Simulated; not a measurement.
# Ge_C-Bi_Si in SiC (F-43m), charge +1, part 2 of 2

Aim: the structure, spin and electronic states of Ge_C-Bi_Si in SiC (F-43m) with charge +1. The model is a cell of 54 host atoms with 1 C and 1 Si taken out and 1 Ge and 1 Bi put in.

Plane-wave PAW DFT, r2SCAN; relaxation and single points of a defect supercell at fixed charge in a uniform background.

So far: Starting point; Geometry, r2SCAN.

### Step 3. Levels and charges at this geometry

Level of this step: plane-wave PAW DFT, r2SCAN; single point of a charged defect supercell on the structure relaxed with r2SCAN; PAW set soft_1.

This run also reports how far each state near the gap is spread.

File qp1.point/input.yaml:

```yaml
crystal:
  checkpoint: "../qp1.relax.run"
  host: checkpoint
total_charge: 1
basis:
  ecutwfc: 500
  xc_grid: 2
hamiltonian:
  xc: r2scan
  pseudopotentials: { kind: paw, paw: { folder: soft_1 } }
kpoints:
  mp_grid: { grid: [2, 2, 2], shift: [0.5, 0.5, 0.5] }
scf:
  occupations: { method: fixed }
  max_iter: 80
output:
  forces: true
  eigenvalues: true
  charged_corrections:
    epsilon: 7.06
    static_epsilon: 10.43
    defect_position: [0.375, 0.375, 0.541667]
  eigenstates: { localisation: true }
  populations: true
  band_densities: [{ bands: [v1, v1] }, { bands: [c1, c1] }]
  write_density: true
  write_potential: true
  volumetric_format: npy
  elf: true
checkpoint:
  read: "../qp1.relax.run"
  write: "../qp1.point.run"
  compress: false
  write_wavefunctions: false
  write_every: 100000
```

Launch:

```
dft run input.yaml --threads 4 --pin off --max-ram 7536MiB --backend cpu --events-out ev --progress --plain --runs-dir out
```

Numbers of over 12 decimals in the logs are rounded to 6 here.

What it wrote:

```text
[...]
crystal.checkpoint: the structure is that of <dir>, a `relax` run, at its step 7: its result, under r2scan at a charge of 1 e; 54 atoms read, 0 with a starting moment; crystal.structure_sha256 for this input is
[...]
Crystal: 54 atoms, lattice volume = 558.142 Å³
Basis set: ecut = 500 eV, 14163 PW (Γ), exchange–correlation on 144×144×144 points (8 copies of the dense FFT grid, shifted against one another)
Bands: 172, of which v1, the nominal top of the filled ones, is band 118 counted from 1 (117 counted from 0)
Symmetry: 1 space group operations
[...]
k-points: 4 of 8 (time reversal used)
[...]
SCF iter   1: F=—  HF=-39891.522530 eV  |F-HF|=—  |Δ(HF+E_count)|=         —  Δρ=8.67e-7  dr2=4.27e-9  dr2_τ=1.14e-10  ethr=5.72e-12  ⟨swp⟩=3.0  Hψ=1622  notcnv=0
[...]
SCF iter   2: F=-39891.522530 eV  HF=-39891.522530 eV  |F-HF|=7.42e-10  |Δ(HF+E_count)|=   1.32e-9  Δρ=5.65e-7  dr2=1.83e-9  dr2_τ=2.96e-11  ethr=1.81e-12  ⟨swp⟩=7.0  Hψ=3330  notcnv=0
SCF 1 converged in 2 iterations: F = -39891.522530 eV  dr2 = 1.83e-9
[...]
SCF converged after 2 iterations
Free energy (F): -39891.522530 eV
[...]
Internal energy: -39891.522530 eV  (E = F + TS)
E sigma→0 (E₀):  -39891.522530 eV
Fermi energy:    10.864014 eV
[...]
--- Forces (eV/Å), atoms counted from 1 ---
  atom   1  Si    -0.00213858    -0.00253623     0.01401039
  atom   2  C      0.00495358     0.00457015    -0.00135776
  [... 7 atoms left out ...]
  atom  10  C      0.00636395     0.00103931    -0.00192037
  [... 1 atom left out ...]
  atom  12  C     -0.00762745    -0.01004578     0.00913587
  [... 3 atoms left out ...]
  atom  16  C      0.00254112    -0.00054670    -0.00802663
  [... 7 atoms left out ...]
  atom  24  C     -0.00905242    -0.00326890     0.00533413
  [... 2 atoms left out ...]
  atom  27  Si     0.00285951     0.00587482     0.00728171
  atom  28  Ge     0.00306139    -0.00727506    -0.01467869
  atom  29  Bi     0.01327677     0.01169365    -0.01570399
  atom  30  C      0.00231162     0.00234046     0.00716056
  [... 2 atoms left out ...]
  atom  33  Si    -0.00400309     0.00577465    -0.00303046
  [... 11 atoms left out ...]
  atom  45  Si    -0.00056863     0.00022404     0.00047793
  [... 9 atoms left out ...]
  max |Σ_I F_I| component: 3.20e-3 eV/Å
--- Charged-cell corrections in eV (Makov–Payne, q = +1.000 e, ε = 7.060 of the electrons, 10.430 with the ions) ---
[...]
E_corr1          = +0.357746  (monopole, q²α_M/2εL)
  F Makov-Payne    = n/a  (the rows are of the electrons' constant alone; dft place-levels tells what screens the charge)
[...]
--- Band table (eV) ---
[...]
[... further k-points left out ...]
--- Löwdin populations: 54 sites ---
  site symbol       q [e]
     0     Si      2.9359
     1      C      4.9707
  [... 7 atoms left out ...]
     9      C      4.9701
  [... 1 atom left out ...]
    11      C      4.9511
  [... 3 atoms left out ...]
    15      C      4.9713
  [... 7 atoms left out ...]
    23      C      4.9511
  [... 2 atoms left out ...]
    26     Si      3.1038
    27     Ge     14.2482
    28     Bi     13.7775
    29      C      4.9478
  [... 2 atoms left out ...]
    32     Si      3.1057
  [... 11 atoms left out ...]
    44     Si      3.1057
  [... 9 atoms left out ...]
  spilling = 0.009562 (of n_electrons = 236.000000)
--- Band densities, each state counted as filled ---
  window                                       electrons  max residual (eV)  cut levels
  bands: [v1, v1]                               2.000000             1.3e-9           0
  bands: [c1, c1]                               2.000000             3.1e-5           0
```

The job ended after 25 s (4 threads of Arm Neoverse V2, shared host; peak memory 2.6 GiB; 97 s of CPU time).

From eigenstates.tsv, first k-point; energies on the run's zero. The participation number counts the atoms that a state is spread over, of 54; bands count from 0.

| spin | band | energy (eV) | occupation | participation | largest share on | share |
| --- | --- | --- | --- | --- | --- | --- |
| both | 112 | 9.353 | 2.00 | 28.9 | C54 | 0.09 |
| both | 113 | 9.741 | 2.00 | 31.7 | C14 | 0.06 |
| both | 114 | 9.754 | 2.00 | 30.4 | C4 | 0.06 |
| both | 115 | 10.202 | 2.00 | 11.6 | Ge28 | 0.20 |
| both | 116 | 10.752 | 2.00 | 13.3 | Ge28 | 0.19 |
| both | 117 | 10.864 | 2.00 | 11.5 | Ge28 | 0.17 |
| both | 118 | 12.726 | 0.00 | 45.8 | Si27 | 0.05 |
| both | 119 | 12.891 | 0.00 | 47.3 | Si3 | 0.04 |
| both | 120 | 12.921 | 0.00 | 49.0 | Bi29 | 0.03 |
| both | 121 | 13.430 | 0.00 | 37.5 | Bi29 | 0.08 |
| both | 122 | 13.682 | 0.00 | 49.5 | Si51 | 0.04 |

Under r2SCAN at the first k-point of a 2×2×2 shifted mesh, the highest filled state is spread over 12 of 54 atoms, and the lowest empty one, 1.86 eV above it, is spread over 46 of 54 atoms.

Valence electrons by atom (Löwdin), nearest atoms first, with the excess over far atoms of the same element, which can also hold differences between inequivalent host sites (the log counts sites from 0):

| atom | distance from the centre (Å) | electrons | excess |
| --- | --- | --- | --- |
| Bi29 | 1.06 | 13.777 | - |
| Ge28 | 1.30 | 14.248 | - |
| C12 | 2.61 | 4.951 | -0.018 |
| C24 | 2.61 | 4.951 | -0.018 |
| C30 | 2.62 | 4.948 | -0.021 |
| Si33 | 2.66 | 3.106 | 0.178 |
| Si27 | 2.66 | 3.104 | 0.176 |
| Si45 | 2.66 | 3.106 | 0.178 |

Smooth density of the highest filled band in the ac plane at fractional y = 0.375, through the centre, with atoms of Si and C and Ge and Bi within 0.45 Å of it.

Ten steps, logarithmic in the rise over the least value, from '0' (-0.01 × 1e-2 Å⁻³) to '9' (9.92 × 1e-2 Å⁻³), each cell a mean:
```
32001111233333210002467653
65211111355422100110233345
87422321357642001221001257
98633443247753101333100257
88645555435653101244321146
54676544333443200233442123
13677524402454320110243211
13566425541134431000123210
12333235665421221100011110
11111256777752001210000001
21000257898864201332000012
33211246899875311343121113
44343245788776542244343223
34455334566677775234465432
22355433444678997422256542
11134432333578998622124442
00012321113578998533311221
00000112332357776455531000
11000013454334443577642100
22210012466532113689742001
23321101357642114799732100
12443211345542123577776530
01233321245653112333899852
10012221134554210113689863
```
Columns run along a (9.2 Å), rows up along c (9.2 Å). Atoms in or near the plane, at fractional coordinates: Si at (0.00, 0.00), C at (0.08, 0.08), Si at (0.00, 0.33), C at (0.08, 0.42), Si at (0.99, 0.67), C at (0.05, 0.76), Si at (0.33, 0.00), C at (0.42, 0.08), Si at (0.32, 0.32), Ge at (0.43, 0.37), Bi at (0.33, 0.68), C at (0.43, 0.76), Si at (0.67, 0.00), C at (0.76, 0.08) and more.

Smooth density of the lowest empty band in the ac plane at fractional y = 0.375, through the centre, with atoms of Si and C and Ge and Bi within 0.45 Å of it.

Ten even steps from '_' (0.06 × 1e-2 Å⁻³) to '@' (1.23 × 1e-2 Å⁻³), each cell a mean:
```
__........::----..__________........________________
____......::----::__________......______....________
__......::::::::..__________........____........____
__::::....::::....__........__......::::--::....____
..--**==........__..----::..____..::--====--::....__
__--%%##::________..==##++::______..--==----::..____
__..==++::__..::..__..++++::________..----::..______
__..::::..__..====..__..::::....______..::::..______
__..........__..--::______..::::....____..::::::::..
____..::............______..::--::..____..::::::::..
____..........____________....::::..______....::::..
__....::....______....::..................____....__
..::--==::..____..::======::......::------::________
::==++**==..____..--====++==::..__..==**++--..______
..--====--..____::==++::--==::..____::==++--..______
..........______..--====----::..____........__......
..__....::--::........::::....__________..::::::::::
..__..--==****--________________....____::========--
::__..::==**##++....::..________..::::__..==++++==--
........--++**++....++++::..__....==++--__::====--::
..::::::..--====....**@@++::......--##%%--..::----..
__::----..__::--..__::**++::____....==**==..__..::..
__..--::::..__________....____________::::..________
..........::::..________________....________________
```
Columns run along a (9.2 Å), rows up along c (9.2 Å). Atoms in or near the plane, at fractional coordinates: Si at (0.00, 0.00), C at (0.08, 0.08), Si at (0.00, 0.33), C at (0.08, 0.42), Si at (0.99, 0.67), C at (0.05, 0.76), Si at (0.33, 0.00), C at (0.42, 0.08), Si at (0.32, 0.32), Ge at (0.43, 0.37), Bi at (0.33, 0.68), C at (0.43, 0.76), Si at (0.67, 0.00), C at (0.76, 0.08) and more.

Valence density in the ac plane at fractional y = 0.375, through the centre, with atoms of Si and C and Ge and Bi within 0.45 Å of it. It is the smooth field of the valence electrons, not physical close to the nuclei.

Ten steps, logarithmic in the rise over the least value, from '0' (0.1 e/Å³) to '9' (6.4 e/Å³), each cell a mean:
```
23333333223433332223333432
43321123344321123443211234
55421012455431013455310124
66542112356653113466531124
66654333456665323466653234
66665566655666533466765434
56655578875566543456666533
34544579986444442245555432
23332368997532332223333332
43321136787521123343321233
55420013555431013455320024
56542002345432002456532123
56664212345543212466654224
56666433457875433456765434
56666543457997544456666533
34555543455787554345555532
23433432244555444323443332
33322233344333333333322233
55431023454321113455421023
56542113456532012456542113
56664323466654213466654223
56666433456765433466765433
46666543456666543456666533
34555543245555542245555532
```
Columns run along a (9.2 Å), rows up along c (9.2 Å). Atoms in or near the plane, at fractional coordinates: Si at (0.00, 0.00), C at (0.08, 0.08), Si at (0.00, 0.33), C at (0.08, 0.42), Si at (0.99, 0.67), C at (0.05, 0.76), Si at (0.33, 0.00), C at (0.42, 0.08), Si at (0.32, 0.32), Ge at (0.43, 0.37), Bi at (0.33, 0.68), C at (0.43, 0.76), Si at (0.67, 0.00), C at (0.76, 0.08) and more.

### Step 4. Summary of results

* charge: +1
* total moment: none, the run has no spin polarisation
* energy gained in the first finished relaxation of this state as set up: 14.94 eV, from the randomly displaced start
* largest displacement from the ideal sites: 0.36 Å
* atoms nearest to the centre: Bi 1.06, Ge 1.30, C 2.61, C 2.61, C 2.62, Si 2.66, Si 2.66, Si 2.66 Å
* highest filled state at the first k-point: spread over 12 of 54 atoms
* lowest empty state at the first k-point: 1.86 eV above it, spread over 46 of 54 atoms

In words: At charge +1 the cell relaxes by 14.94 eV from its start (a figure that depends in part on that start) in its first finished relaxation; after the last one (r2SCAN) atoms stand up to 0.36 Å from the ideal sites; at the first k-point the highest filled state is spread over 12 of 54 atoms and the lowest empty one lies 1.86 eV above it. The energy fell by 14.938 eV from the randomly displaced start; against the sites as typed, Ge28 ends farthest off, by 0.36 Å, once the mean shift is taken out. Keep in mind: r2SCAN makes the gap too small and tends to spread out bound carriers; spin–orbit coupling, which can matter with heavy atoms, is left out.

[Logs are printed without paths, hosts, clocks, repeated set-up lines and the standing remarks that a program may print on its own settings, such as how far it seeks lower states.]

[Hosts, paths, dates, database ids (printed as entryN), source tags and the programs' standing remarks are cut or masked in the printed files.]

[A defect's name tells the site on which it was built; relaxed atoms can leave that site.]

[For some hosts the program warned that the k-mesh of the response run may be too coarse for force constants and the static dielectric constant; such warnings are not shown here.]
